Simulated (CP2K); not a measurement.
# NEXAFS of benzaldehyde from linear-response TDDFT

Aim: the absorption lines of gas-phase benzaldehyde (C K edge), atom by atom, and how they depend on functional, basis and the core-level correction.

Program: CP2K 2026.2. Level of theory: linear-response TDDFT with core-valence separation, all-electron GAPW. Results are calculated unless marked as measured.

Most raw output is cut from this account.

### Step 1. The structure

Bond lengths: O1–C2 1.225 Å, C2–C3 1.477 Å, C3–C4 1.398 Å, C4–C5 1.396 Å, C5–C6 1.396 Å, C6–C7 1.396 Å, C3–C8 1.398 Å, C7–C8 1.395 Å, C2–H9 1.103 Å, C4–H10 1.087 Å, C5–H11 1.087 Å, C6–H12 1.088 Å, C7–H13 1.087 Å, C8–H14 1.088 Å. Angles: O1–C2–C3 122.3°, O1–C2–H9 121.2°, C3–C2–H9 116.5°, C2–C3–C4 119.3°, C2–C3–C8 120.2°, C4–C3–C8 120.5°, C3–C4–C5 119.6°, C3–C4–H10 121.1°, C5–C4–H10 119.4°, C4–C5–C6 120.1°, C4–C5–H11 120.1°, C6–C5–H11 119.8°, C5–C6–C7 120.2°, C5–C6–H12 119.9°.

### Step 2. Geometry

The start structure is a rough guess, built from the bonding pattern.

Input file run.inp:

```
&GLOBAL
  PROJECT mol
  RUN_TYPE GEO_OPT
  PRINT_LEVEL LOW
  PREFERRED_DIAG_LIBRARY SCALAPACK
&END GLOBAL
&MOTION
  &GEO_OPT
    OPTIMIZER BFGS
    MAX_ITER 60
    MAX_FORCE 6.0E-4
    MAX_DR 6.0E-3
    RMS_DR 3.0E-3
  &END GEO_OPT
&END MOTION
&FORCE_EVAL
  &DFT
    BASIS_SET_FILE_NAME BASIS_MOLOPT_UZH
    POTENTIAL_FILE_NAME POTENTIAL_UZH
    CHARGE 0
    &MGRID
      CUTOFF 320
      REL_CUTOFF 40
    &END MGRID
    &SCF
      EPS_SCF 1.0E-6
      MAX_SCF 60
    &END SCF
    &XC
      &XC_FUNCTIONAL PBE
      &END XC_FUNCTIONAL
    &END XC
  &END DFT
  &SUBSYS
    &CELL
      ABC 13 13 13
      PERIODIC XYZ
    &END CELL
    &TOPOLOGY
      &CENTER_COORDINATES
      &END CENTER_COORDINATES
    &END TOPOLOGY
    &COORD
      O     2.818400   -1.466300   -0.134600
      C     2.308300   -0.360000   -0.260000
      C     0.857900   -0.137100   -0.096000
      C     0.340800    1.152100   -0.253000
      C    -1.029700    1.368100   -0.099000
      C    -1.875600    0.301300    0.209700
      C    -1.355900   -0.984500    0.365700
      C     0.012900   -1.206600    0.213100
      H     2.917400    0.526600   -0.503400
      H     0.988800    1.990600   -0.493300
      H    -1.440900    2.367600   -0.219300
      H    -2.943100    0.471800    0.329200
      H    -2.016500   -1.814000    0.606200
      H     0.417200   -2.209400    0.334900
    &END COORD
    &KIND O
      BASIS_SET TZV2P-MOLOPT-PBE-GTH-q6
      POTENTIAL GTH-PBE-q6
    &END KIND
    &KIND C
      BASIS_SET TZV2P-MOLOPT-PBE-GTH-q4
      POTENTIAL GTH-PBE-q4
    &END KIND
    &KIND H
      BASIS_SET TZV2P-MOLOPT-PBE-GTH-q1
      POTENTIAL GTH-PBE-q1
    &END KIND
  &END SUBSYS
&END FORCE_EVAL
```

Command:

```sh
$ OMP_NUM_THREADS=4 cp2k.psmp -i run.inp -o run.out
```

Run time: 1.9 min. Hardware: 4 threads of Arm Neoverse V2, shared host; peak memory 1.3 GiB; 4.8 min of CPU time.

The optimisation converged. Bond lengths (Å): O1–C2 1.227, C2–C3 1.480, C3–C4 1.404, C3–C8 1.406, C4–C5 1.396, C5–C6 1.399, C6–C7 1.402, C7–C8 1.392, C–H 1.090 to 1.119.

### Step 3. C K edge, PBEh(45%), aug-cc-pVDZ

One atom of each bonding pattern is excited: C2 (bonded to C, O and H), C3 (bonded to 3 C), C4 (bonded to 2 C and H), C5 (bonded to 2 C and H) and C6 (bonded to 2 C and H). In this conformer some atoms with the same bonds differ in their surroundings; their lines aren't computed.

Input file run.inp:

```
&GLOBAL
  PROJECT mol
  RUN_TYPE ENERGY
  PRINT_LEVEL LOW
  PREFERRED_DIAG_LIBRARY SCALAPACK
&END GLOBAL
&FORCE_EVAL
  &DFT
    BASIS_SET_FILE_NAME EMSL_BASIS_SETS
    POTENTIAL_FILE_NAME POTENTIAL
    AUTO_BASIS RI_XAS MEDIUM
    CHARGE 0
    &MGRID
      CUTOFF 300
      REL_CUTOFF 50
      NGRIDS 5
    &END MGRID
    &QS
      METHOD GAPW
    &END QS
    &POISSON
      PERIODIC NONE
      PSOLVER WAVELET
    &END POISSON
    &SCF
      SCF_GUESS ATOMIC
      EPS_SCF 1.0E-07
      MAX_SCF 60
    &END SCF
    &XC
      &XC_FUNCTIONAL
        &HYB_GGA_XC_PBEH
          _BETA 0.45
        &END HYB_GGA_XC_PBEH
      &END XC_FUNCTIONAL
      &HF
        FRACTION 0.45
        &MEMORY
          MAX_MEMORY 6000
        &END MEMORY
      &END HF
    &END XC
    &XAS_TDP
      &DONOR_STATES
        DEFINE_EXCITED BY_INDEX
        ATOM_LIST 2 3 4 5 6
        STATE_TYPES 1s 1s 1s 1s 1s
        N_SEARCH 8
        LOCALIZE
      &END DONOR_STATES
      TAMM_DANCOFF T
      N_EXCITED 30
      GRID C 150 200
      &KERNEL
        RI_REGION 3
        &XC_FUNCTIONAL
          &HYB_GGA_XC_PBEH
            _BETA 0.45
          &END HYB_GGA_XC_PBEH
        &END XC_FUNCTIONAL
        &EXACT_EXCHANGE
          FRACTION 0.45
        &END EXACT_EXCHANGE
      &END KERNEL
    &END XAS_TDP
    &LOCALIZE
    &END LOCALIZE
  &END DFT
  &SUBSYS
    &CELL
      ABC 14 14 14
      PERIODIC NONE
    &END CELL
    &TOPOLOGY
      &CENTER_COORDINATES
      &END CENTER_COORDINATES
    &END TOPOLOGY
    &COORD
      O     2.874005   -1.455282   -0.131033
      C     2.312614   -0.371203   -0.254564
      C     0.858758   -0.145451   -0.093613
      C     0.334853    1.147680   -0.252291
      C    -1.034973    1.372187   -0.101035
      C    -1.884339    0.304727    0.208487
      C    -1.365931   -0.988880    0.366024
      C    -0.000673   -1.214020    0.215740
      H     2.901109    0.546341   -0.507232
      H     1.006247    1.974121   -0.493758
      H    -1.442974    2.375427   -0.222868
      H    -2.954102    0.478691    0.326812
      H    -2.033924   -1.815790    0.606366
      H     0.429329   -2.208547    0.332965
    &END COORD
    &KIND O
      BASIS_SET aug-cc-pVDZ
      POTENTIAL ALL
    &END KIND
    &KIND C
      BASIS_SET aug-cc-pVDZ
      POTENTIAL ALL
    &END KIND
    &KIND H
      BASIS_SET aug-cc-pVDZ
      POTENTIAL ALL
    &END KIND
  &END SUBSYS
&END FORCE_EVAL
```

The job ended after 81 s (4 threads; peak memory 3.4 GiB).

238 basis functions. The leading line of an atom is its first one with 35 % of the strongest within 2.5 eV of its lowest line over the strength cut. The first lines with a strength over 0.0015, states within 0.01 eV together:

| atom | energy (eV) | states | strength, one atom |
| --- | --- | --- | --- |
| C2 (bonded to C, O and H) | 281.49 | 1 | 0.0616 |
|  | 286.63 | 1 | 0.0168 |
|  | 286.66 | 1 | 0.0082 |
|  | 287.58 | 1 | 0.0016 |
|  | 288.22 | 1 | 0.0030 |
|  | 288.24 | 1 | 0.0050 |
|  | 289.15 | 1 | 0.0054 |
| C3 (bonded to 3 C) | 281.16 | 1 | 0.0304 |
|  | 283.30 | 1 | 0.0039 |
|  | 284.01 | 1 | 0.0214 |
|  | 286.28 | 1 | 0.0032 |
|  | 287.18 | 1 | 0.0024 |
|  | 287.51 | 1 | 0.0038 |
|  | 287.82 | 1 | 0.0024 |
| C4 (bonded to 2 C and H) | 281.02 | 1 | 0.0512 |
|  | 283.00 | 1 | 0.0031 |
|  | 284.66 | 1 | 0.0125 |
|  | 285.66 | 1 | 0.0024 |
|  | 286.31 | 1 | 0.0022 |
|  | 287.16 | 1 | 0.0041 |
|  | 287.59 | 1 | 0.0029 |
| C5 (bonded to 2 C and H) | 281.43 | 1 | 0.0494 |
|  | 282.62 | 1 | 0.0023 |
|  | 284.42 | 1 | 0.0115 |
|  | 285.47 | 1 | 0.0035 |
|  | 285.68 | 1 | 0.0034 |
|  | 286.13 | 1 | 0.0045 |
|  | 287.27 | 1 | 0.0053 |
| C6 (bonded to 2 C and H) | 280.99 | 1 | 0.0504 |
|  | 284.55 | 1 | 0.0118 |
|  | 285.48 | 1 | 0.0082 |
|  | 285.83 | 1 | 0.0021 |
|  | 286.35 | 1 | 0.0018 |
|  | 287.21 | 2 | 0.0065 |
|  | 287.48 | 1 | 0.0028 |

On this uncorrected scale the thresholds (GW2X ionisation energy less its shift, from the run below) lie at C2 288.6, C3 286.7, C4 286.8, C5 286.6 and C6 286.7 eV; lines above them are discretised continuum.

Broadened with Gaussians of full width 0.5 eV, alike atoms added (oscillator strength per eV; rows of zeros left out):

| E (eV) | sum | C2 | C3 | C4 |
| --- | --- | --- | --- | --- |
| 280.50 | 0.012 | 0.000 | 0.000 | 0.005 |
| 280.75 | 0.102 | 0.000 | 0.009 | 0.043 |
| 281.00 | 0.254 | 0.009 | 0.043 | 0.095 |
| 281.25 | 0.279 | 0.062 | 0.052 | 0.054 |
| 281.50 | 0.231 | 0.115 | 0.016 | 0.008 |
| 281.75 | 0.084 | 0.054 | 0.001 | 0.000 |
| 282.00 | 0.009 | 0.006 | 0.000 | 0.000 |
| 282.25 | 0.001 | 0.000 | 0.000 | 0.000 |
| 282.50 | 0.004 | 0.000 | 0.000 | 0.000 |
| 282.75 | 0.007 | 0.000 | 0.000 | 0.003 |
| 283.00 | 0.009 | 0.000 | 0.003 | 0.006 |
| 283.25 | 0.010 | 0.000 | 0.007 | 0.003 |
| 283.50 | 0.008 | 0.000 | 0.007 | 0.000 |
| 283.75 | 0.021 | 0.000 | 0.020 | 0.000 |
| 284.00 | 0.044 | 0.000 | 0.040 | 0.000 |
| 284.25 | 0.048 | 0.000 | 0.021 | 0.004 |
| 284.50 | 0.062 | 0.000 | 0.003 | 0.017 |
| 284.75 | 0.042 | 0.000 | 0.000 | 0.022 |
| 285.00 | 0.012 | 0.000 | 0.000 | 0.007 |
| 285.25 | 0.016 | 0.000 | 0.000 | 0.002 |
| 285.50 | 0.034 | 0.000 | 0.001 | 0.004 |
| 285.75 | 0.030 | 0.000 | 0.001 | 0.006 |
| 286.00 | 0.025 | 0.001 | 0.003 | 0.005 |
| 286.25 | 0.040 | 0.011 | 0.006 | 0.007 |
| 286.50 | 0.061 | 0.040 | 0.005 | 0.007 |
| 286.75 | 0.054 | 0.041 | 0.002 | 0.004 |
| 287.00 | 0.037 | 0.011 | 0.004 | 0.007 |
| 287.25 | 0.049 | 0.002 | 0.010 | 0.009 |
| 287.50 | 0.050 | 0.003 | 0.015 | 0.011 |
| 287.75 | 0.045 | 0.005 | 0.020 | 0.010 |
| 288.00 | 0.057 | 0.010 | 0.030 | 0.010 |
| 288.25 | 0.078 | 0.016 | 0.028 | 0.022 |
| 288.50 | 0.072 | 0.010 | 0.022 | 0.024 |
| 288.75 | 0.061 | 0.005 | 0.016 | 0.014 |
| 289.00 | 0.063 | 0.010 | 0.011 | 0.007 |
| 289.25 | 0.061 | 0.013 | 0.016 | 0.003 |
| 289.50 | 0.060 | 0.011 | 0.026 | 0.003 |
| 289.75 | 0.080 | 0.009 | 0.029 | 0.007 |

### Step 4. GW2X correction, C K edge

Changed: GW2X switched on. The orbitals of the earlier run with this functional and basis are copied in, so most of the SCF is skipped.

run.inp: that of step 3 with these lines changed.

```diff
@@ -25,3 +25,3 @@
     &SCF
-      SCF_GUESS ATOMIC
+      SCF_GUESS RESTART
       EPS_SCF 1.0E-07
@@ -64,2 +64,4 @@
       &END KERNEL
+      &GW2X
+      &END GW2X
     &END XAS_TDP
```

Run time: 33 s. Hardware: 4 threads; peak memory 3.5 GiB; 1.7 min of CPU time.

The closing ENERGY line (-343.452 Ha) differs from the SCF total energy (-345.236 Ha); it is printed after the GW2X step and isn't used here.

Against PBEh(45%) in aug-cc-pVDZ, the leading lines move by +6.65 eV (C2, to 288.14), +5.51 eV (C3, to 286.67), +5.79 eV (C4, to 286.81), +5.78 eV (C5, to 287.21) and +5.73 eV (C6, to 286.72).

| atom | GW2X shift (eV) | core ionisation energy (eV) | leading line (eV) | term value (eV) |
| --- | --- | --- | --- | --- |
| C2 | 6.65 | 295.25 | 288.14 | 7.11 |
| C3 | 5.51 | 292.16 | 286.67 | 5.49 |
| C4 | 5.78 | 292.55 | 286.81 | 5.74 |
| C5 | 5.79 | 292.38 | 287.21 | 5.17 |
| C6 | 5.73 | 292.45 | 286.72 | 5.73 |

### Step 5. Another functional, C K edge

Changed: functional from PBEh(45%) to PBEh(60%).

run.inp: that of step 3 with these lines changed.

```diff
@@ -32,3 +32,3 @@
         &HYB_GGA_XC_PBEH
-          _BETA 0.45
+          _BETA 0.60
         &END HYB_GGA_XC_PBEH
@@ -36,3 +36,3 @@
       &HF
-        FRACTION 0.45
+        FRACTION 0.6
         &MEMORY
@@ -57,3 +57,3 @@
           &HYB_GGA_XC_PBEH
-            _BETA 0.45
+            _BETA 0.60
           &END HYB_GGA_XC_PBEH
@@ -61,3 +61,3 @@
         &EXACT_EXCHANGE
-          FRACTION 0.45
+          FRACTION 0.6
         &END EXACT_EXCHANGE
```

The job ended after 79 s (4 threads; peak memory 3.4 GiB; 4.1 min of CPU time).

Against PBEh(45%) in aug-cc-pVDZ, the leading lines move by +3.74 eV (C2, to 285.23), +4.30 eV (C3, to 285.46), +4.08 eV (C4, to 285.10), +4.07 eV (C5, to 285.50) and +4.07 eV (C6, to 285.06); the strength of C2's goes from 0.0616 to 0.0722. The next line of C2 over the strength cut lies 6.09 eV higher, against 5.14.

### Step 6. Another basis, C K edge

Changed: basis from aug-cc-pVDZ to 6-31G*.

run.inp: that of step 3 with these lines changed.

```diff
@@ -94,3 +94,3 @@
     &KIND O
-      BASIS_SET aug-cc-pVDZ
+      BASIS_SET 6-31G*
       POTENTIAL ALL
@@ -98,3 +98,3 @@
     &KIND C
-      BASIS_SET aug-cc-pVDZ
+      BASIS_SET 6-31G*
       POTENTIAL ALL
@@ -102,3 +102,3 @@
     &KIND H
-      BASIS_SET aug-cc-pVDZ
+      BASIS_SET 6-31G*
       POTENTIAL ALL
```

Run time: 35 s. Hardware: 4 threads; peak memory 1.8 GiB; 78 s of CPU time.

Against PBEh(45%) in aug-cc-pVDZ, the leading lines move by +0.02 eV (C2, to 281.51), +0.02 eV (C3, to 281.18), +0.08 eV (C4, to 281.10), +0.06 eV (C5, to 281.49) and +0.05 eV (C6, to 281.04).

| atom | energy (eV) | states | strength, one atom |
| --- | --- | --- | --- |
| C2 (bonded to C, O and H) | 281.51 | 1 | 0.0611 |
|  | 286.62 | 1 | 0.0027 |
|  | 286.78 | 1 | 0.0083 |
|  | 287.87 | 1 | 0.0372 |
| C3 (bonded to 3 C) | 281.18 | 1 | 0.0299 |
|  | 284.24 | 1 | 0.0247 |
|  | 287.11 | 1 | 0.0087 |
|  | 287.55 | 1 | 0.0076 |
| C4 (bonded to 2 C and H) | 281.10 | 1 | 0.0501 |
|  | 283.19 | 1 | 0.0031 |
|  | 285.88 | 1 | 0.0285 |
|  | 288.04 | 1 | 0.0042 |
| C5 (bonded to 2 C and H) | 281.49 | 1 | 0.0492 |
|  | 282.68 | 1 | 0.0019 |
|  | 285.67 | 1 | 0.0259 |
|  | 285.84 | 1 | 0.0040 |
| C6 (bonded to 2 C and H) | 281.04 | 1 | 0.0495 |
|  | 285.72 | 1 | 0.0078 |
|  | 285.78 | 1 | 0.0263 |
|  | 288.38 | 1 | 0.0041 |

### Step 7. Full TDDFT, C K edge

Changed: the Tamm–Dancoff approximation dropped. The orbitals of the earlier run with this functional and basis are copied in, so most of the SCF is skipped.

run.inp: that of step 3 with these lines changed.

```diff
@@ -25,3 +25,3 @@
     &SCF
-      SCF_GUESS ATOMIC
+      SCF_GUESS RESTART
       EPS_SCF 1.0E-07
@@ -50,3 +50,3 @@
       &END DONOR_STATES
-      TAMM_DANCOFF T
+      TAMM_DANCOFF F
       N_EXCITED 30
```

Elapsed: 30 s, on 4 threads; peak memory 3.3 GiB; 95 s of CPU time.

Against PBEh(45%) in aug-cc-pVDZ, the leading lines stay where they were.

### Step 8. Another input, C K edge

In this try the input is made faulty on purpose, to show what that does.

run.inp: that of step 3 with these lines changed.

```diff
@@ -25,3 +25,3 @@
     &SCF
-      SCF_GUESS ATOMIC
+      SCF_GUESS RESTART
       EPS_SCF 1.0E-07
@@ -48,3 +48,2 @@
         N_SEARCH 8
-        LOCALIZE
       &END DONOR_STATES
@@ -65,4 +64,2 @@
     &END XAS_TDP
-    &LOCALIZE
-    &END LOCALIZE
   &END DFT
```

The job ended after 29 s (4 threads; peak memory 3.3 GiB; 94 s of CPU time).

The input has a fault: the core orbitals of equivalent atoms are not localised. Against PBEh(45%) in aug-cc-pVDZ, the leading lines move by 0.00 eV (C2, to 281.49), +0.14 eV (C3, to 281.30), +0.06 eV (C4, to 281.08), +0.25 eV (C5, to 281.68) and +0.06 eV (C6, to 281.05).

The donor orbital has only 93 % of its charge on the excited atom.

| atom | energy (eV) | states | strength, one atom |
| --- | --- | --- | --- |
| C2 (bonded to C, O and H) | 281.49 | 1 | 0.0616 |
|  | 286.63 | 1 | 0.0168 |
|  | 286.66 | 1 | 0.0081 |
|  | 287.58 | 1 | 0.0016 |
| C3 (bonded to 3 C) | 281.30 | 1 | 0.0258 |
|  | 283.40 | 1 | 0.0069 |
|  | 284.13 | 1 | 0.0181 |
|  | 286.34 | 1 | 0.0029 |
| C4 (bonded to 2 C and H) | 281.08 | 1 | 0.0445 |
|  | 283.03 | 1 | 0.0028 |
|  | 284.70 | 1 | 0.0123 |
|  | 285.68 | 1 | 0.0023 |
| C5 (bonded to 2 C and H) | 281.68 | 1 | 0.0417 |
|  | 282.77 | 1 | 0.0044 |
|  | 284.56 | 1 | 0.0092 |
|  | 285.57 | 1 | 0.0044 |
| C6 (bonded to 2 C and H) | 281.05 | 1 | 0.0443 |
|  | 284.58 | 1 | 0.0119 |
|  | 285.50 | 1 | 0.0065 |
|  | 285.85 | 1 | 0.0020 |

### Step 9. The C K edge level by level

| level | exact exchange (%) | C2 (eV) | C3 (eV) | C4 (eV) | C5 (eV) | C6 (eV) |
| --- | --- | --- | --- | --- | --- | --- |
| PBEh(45%) | 45 | 281.49 | 281.16 | 281.02 | 281.43 | 280.99 |
| PBEh(60%) | 60 | 285.23 | 285.46 | 285.10 | 285.50 | 285.06 |
| PBEh(45%) + GW2X | 45 | 288.14 | 286.67 | 286.81 | 287.21 | 286.72 |

Leading lines.

### Step 10. Outcome

```json
{
 "C 1s ionisation energy, PBEh(45%) + GW2X": "C2 295.25, C3 292.16, C4 292.55, C5 292.38 and C6 292.45 eV",
 "C K edge, leading lines, PBEh(45%) + GW2X": "C2 288.14 eV, C3 286.67 eV, C4 286.81 eV, C5 287.21 eV and C6 286.72 eV"
}
```

At the C K edge the leading line of C2 moves from 281.5 eV (PBEh(45%)) to 285.2 eV (PBEh(60%)); with GW2X it lies at 288.1 eV (PBEh(45%)). At PBEh(45%) + GW2X the leading lines run from C3 (bonded to 3 C) to C2 (bonded to C, O and H) over 1.47 eV. Lines are vertical, at one geometry, with no vibrational structure. GW2X ionisation energies and lines can be off by 1 to 2 eV either way, and a good line position may hide errors that cancel. Atoms with the same bonds but other surroundings in this conformer are left out. These values hold no scalar relativity, about 0.1 eV for C 1s. Rydberg lines, and the discretised continuum above threshold, depend on the basis and the box.

[Logs are printed without paths, hosts, clocks, repeated set-up lines and the standing remarks that a program may print on its own settings, such as how far it seeks lower states.]

[Hosts, paths, dates, database ids (printed as entryN), source tags and the programs' standing remarks are cut or masked in the printed files.]
